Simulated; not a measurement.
# Metal on semiconductor: SiC/ZrN, part 5 of 5

Wanted: barrier heights, local density of states and T(E) for SiC/ZrN. The semiconductor is SiC zinc blende(111), undoped, with its far face capped by hydrogen, and the metal is ZrN rock salt(111), with SiC wurtzite(0001) between them (whole bilayers). After relaxation the nearest pair at the metal is N–Si at 1.75 Å, along the normal. The common net has a side of 3.097 Å, which strains the semiconductor by +0.0 %, the layer between by +0.2 % and the metal by -4.8 %, against typed lattice constants near PBE's. The first steps treat the bulk crystals alone.

PBE DFT, plane waves, PAW files (the session's first sound run).

So far. Step 6 (The contact's transmission, atomic planes in the …): The semiconductor's channels close between -1.30 and +0.10 eV. In the worse lead the potential repeats within 82 meV, which the program flags as too much for a lead, so the metal lead, which has this step, is on the short side. At one or more of this run's solves the program warned of density in the dipole ramp over its bound, where dipole, forces and levels can be off.

## 8. The same cell, other settings

This step: PBE DFT, plane waves, PAW files; ballistic transmission by layer matching between semi-infinite leads; changed: output.transmission.kpoints = null, output.transmission.kmesh = [1, 1].

The setting was drawn as a possible misstep, on purpose. Where the input is shown as a difference, that is against the step before, not the twin.

File input.yaml:

```yaml
crystal:
  lattice:
    - [3.097, 0.0, 0.0]
    - [-1.5485, 2.6820806755, 0.0]
    - [0.0, 0.0, 59.0459824731]
  atoms:
    - { symbol: C, position: [0.66666667, 0.33333333, 0.1371812215] }
    - { symbol: Si, position: [0.0, 0.0, 0.1478865957] }
    - { symbol: C, position: [0.0, 0.0, 0.1800066996] }
    - { symbol: Si, position: [0.33333333, 0.66666667, 0.1907120738] }
    - { symbol: C, position: [0.33333333, 0.66666667, 0.2228321777] }
    - { symbol: Si, position: [0.66666667, 0.33333333, 0.2335375519] }
    - { symbol: C, position: [0.66666667, 0.33333333, 0.2656576559] }
    - { symbol: Si, position: [0.0, 0.0, 0.27636303] }
    - { symbol: C, position: [0.0, 0.0, 0.308483134] }
    - { symbol: Si, position: [0.33333333, 0.66666667, 0.3191885082] }
    - { symbol: C, position: [0.33333333, 0.66666667, 0.3513086121] }
    - { symbol: Si, position: [0.66666667, 0.33333333, 0.3620139863] }
    - { symbol: C, position: [0.66666667, 0.33333333, 0.3941273385] }
    - { symbol: Si, position: [0.0, 0.0, 0.4048276414] }
    - { symbol: C, position: [0.0, 0.0, 0.4369382305] }
    - { symbol: Si, position: [0.33333333, 0.66666667, 0.4477219412] }
    - { symbol: C, position: [0.33333333, 0.66666667, 0.4799176341] }
    - { symbol: Si, position: [0.0, 0.0, 0.4906822692] }
    - { symbol: C, position: [0.0, 0.0, 0.5228716936] }
    - { symbol: Si, position: [0.33333333, 0.66666667, 0.5336625605] }
    - { symbol: C, position: [0.33333333, 0.66666667, 0.5658820414] }
    - { symbol: Si, position: [0.0, 0.0, 0.5765263087] }
    - { symbol: "N", position: [0.0, 0.0, 0.6061400367] }
    - { symbol: Zr, position: [0.33333333, 0.66666667, 0.6266931067] }
    - { symbol: "N", position: [0.66666667, 0.33333333, 0.6479539312] }
    - { symbol: Zr, position: [0.0, 0.0, 0.6713033708] }
    - { symbol: "N", position: [0.33333333, 0.66666667, 0.6946528104] }
    - { symbol: Zr, position: [0.66666667, 0.33333333, 0.71800225] }
    - { symbol: "N", position: [0.0, 0.0, 0.7413516896] }
    - { symbol: Zr, position: [0.33333333, 0.66666667, 0.7647011292] }
    - { symbol: "N", position: [0.66666667, 0.33333333, 0.7880505688] }
    - { symbol: Zr, position: [0.0, 0.0, 0.8114000083] }
    - { symbol: "N", position: [0.33333333, 0.66666667, 0.8347494479] }
    - { symbol: Zr, position: [0.66666667, 0.33333333, 0.8580988875] }
    - { symbol: "N", position: [0.0, 0.0, 0.8814483271] }
    - { symbol: H, position: [0.66666667, 0.33333333, 0.1185516729] }
kpoints:
  mp_grid: { grid: [12, 12, 1] }
scf:
  occupations: { method: fermi_dirac, width: 0.1 }
  max_iter: 150
hamiltonian:
  xc: pbe
efield:
  axis: 3
  dipole_correction: true
output:
  transmission:
    kmesh: [1, 1]
    e_range: [-2.5, 2.5]
    de: 0.05
    leads: [[5, 7], [28, 30]]
  dos: { projected: true, e_range: [-6, 5], de: 0.05 }
  write_potential: true
  write_density: true
  volumetric_format: npy
```

Launch:

```sh
dft run input.yaml --threads 4 --pin off --max-ram 16384MiB --backend cpu --events-out ev --progress --plain --runs-dir out
```

Numbers of over 12 decimals in the logs are rounded to 6 here.

Output:

```text
[...]
Crystal: 36 atoms, lattice volume = 490.460 Å³
Basis set: ecut = 420 eV, 9533 PW (Γ)
Bands: 134, of which v1, the nominal top of the filled ones, is band 98 counted from 1 (97 counted from 0)
Symmetry: 6 space group operations
[...]
k-points: 19 of 144 (time reversal used)
[...]
SCF iter   1: F=—  HF=-37584.202864 eV  |F-HF|=—  |Δ(HF+E_count)|=         —  Δρ=1.16e-2  dr2=8.17e1  ethr=1.77e-3  p=-0.169 e·Å  D=-6.25e-2 V/Å  ΔV_dip=3.69 eV  dr2_dipole=1.11e2  V_vac-E_F(+/−)=7.82/4.13 eV  ⟨swp⟩=7.6  Hψ=12830  notcnv=0  defer=220
[...]
SCF iter  19: F=-37583.739801 eV  HF=-37583.739801 eV  |F-HF|=5.01e-8  |Δ(HF+E_count)|=   8.11e-9  Δρ=2.13e-6  dr2=7.56e-8  ethr=5.10e-11  p=-0.226 e·Å  D=-8.32e-2 V/Å  ΔV_dip=4.91 eV  dr2_dipole=3.02e-11  V_vac-E_F(+/−)=8.11/3.20 eV  ⟨swp⟩=18.4  Hψ=12783  notcnv=0
[...]
SCF 1 converged in 19 iterations: F = -37583.739801 eV  dr2 = 7.56e-8
[...]
transmission: 9 of 49 steps passed
transmission: 12 of 49 steps passed
[...]
transmission: 49 of 49 steps passed
[...]
SCF converged after 19 iterations
Free energy (F): -37583.739801 eV
[...]
Internal energy: -37583.570130 eV  (E = F + TS)
E sigma→0 (E₀):  -37583.654966 eV
Entropy (-TS):   -0.169672 eV (-4.713 meV/atom)
Fermi energy:    8.773980 eV
Dipole field:    D = -0.083214 V/Å  (p = -0.225547 e·Å, saw-weighted, corrected)
Work function:   Φ+ = 8.1103 eV   Φ− = 3.1968 eV
[...]
--- Band table (eV; the first three rows and the last of 19) ---
  k-point 0: bands = [... 94 lower, 8.1479, 8.5365, 8.5365, 8.8946, 9.0552, 9.0552, 9.5565, 9.5565, ... 32 higher]
  k-point 1: bands = [... 94 lower, 8.0568, 8.5131, 8.5330, 8.7787, 9.1416, 9.1855, 9.3549, 9.7402, ... 32 higher]
  k-point 2: bands = [... 94 lower, 7.6550, 8.0906, 8.5355, 8.5887, 9.1117, 9.4188, 9.6583, 9.8191, ... 32 higher]
  k-point 18: bands = [... 94 lower, 7.8846, 8.1657, 9.7818, 9.8717, 9.9160, 10.2299, 10.3831, 10.8007, ... 32 higher]
--- Transmission ---
  basis      : 73 plane waves across, 49 finite elements along
  points     : 1, standing for a mesh of 1 x 1
[...]
channels       : 0.000000e0 a spin
[...]
slowest decay  : 0.2144 /Å at (0.0000, 0.0000)
[...]
channels       : 3.000000e0 a spin
[...]
junction   : crystal 0 to crystal 1, 19.48 to 42.57 Å
    transmission   : 0.000000e0 a spin
[...]
```

Elapsed: 87 s, on 4 threads of Arm Neoverse V2, shared host; peak memory 2.5 GiB.

Residual by cycle:

cycle, log10 residual and a bar from the least value:
```
        1        1.9 ##############################
        3        1.9 ##############################
        4        1.0 ###########################
        6       -1.2 ####################
        8       -2.6 ###############
        9       -2.6 ###############
       11       -3.1 #############
       12       -3.2 #############
       14       -4.0 ##########
       16       -5.7 #####
       17       -6.5 ##
       19       -7.1
```

The run finished. A setting was moved off its sound value on purpose, so it serves as a test and not as the result.

The fault put into the input: one point across the current (output.transmission.kmesh = [1, 1]).

The mean transmission between -2.50 and +2.50 eV is 0.00513 against 0.0161 in the twin: a change of -68 %, at 0.59 times the CPU time.

The two runs compared:

```csv
quantity,this run,sound run,difference
channels of the upper lead,3,1.1296,1.87
```

The two runs differ clearly in the channels of the upper lead: 3 against 1.13.

## 9. Outcome

```json
{
  "valence edge of the semiconductor lead against the Fermi level, 8 planes": "-1.05 eV",
  "conduction edge of the semiconductor lead against the Fermi level, 8 planes": "+0.40 eV",
  "valence edge of the semiconductor lead against the Fermi level, 16 planes": "-1.30 eV",
  "conduction edge of the semiconductor lead against the Fermi level, 16 planes": "+0.10 eV",
  "valence edge of the semiconductor lead against the Fermi level, PBEsol": "-0.95 eV",
  "conduction edge of the semiconductor lead against the Fermi level, PBEsol": "+0.35 eV"
}
```

In words: The metal's Fermi level lies in the gap of the semiconductor, 0.40 eV under the first conduction channel and 1.05 eV over the last valence one, as read in the lead, away from the contact; bands can bend on the way there. The edges are read from the typed mesh and energy grid, to 0.05 eV at best. Adding 8 atomic planes to the layer under the metal moves the conduction edge by -0.30 eV. The added planes are copies of a relaxed pair, not bulk, so this is no clean test of a field. PBEsol moves the edges to -0.95 and +0.35 eV, 1.30 eV apart on the grid against 1.45 eV. The semiconductor is undoped and only a few nanometres thick, with its far face capped by hydrogen. A semilocal functional narrows gaps, and the two barriers add up to the gap, so their sum is too small. No spin-orbit coupling, phonons, disorder or image charges enter; the interfaces are ordered, one cell wide and lattice-matched by strain. Semilocal gaps are too small, which can bring a band edge of the barrier nearer to the Fermi level than it is.

[Logs are printed without paths, hosts, clocks, repeated set-up lines and the standing remarks that a program may print on its own settings, such as how far it seeks lower states.]

[Hosts, paths, dates, database ids (printed as entryN), source tags and the programs' standing remarks are cut or masked in the printed files.]
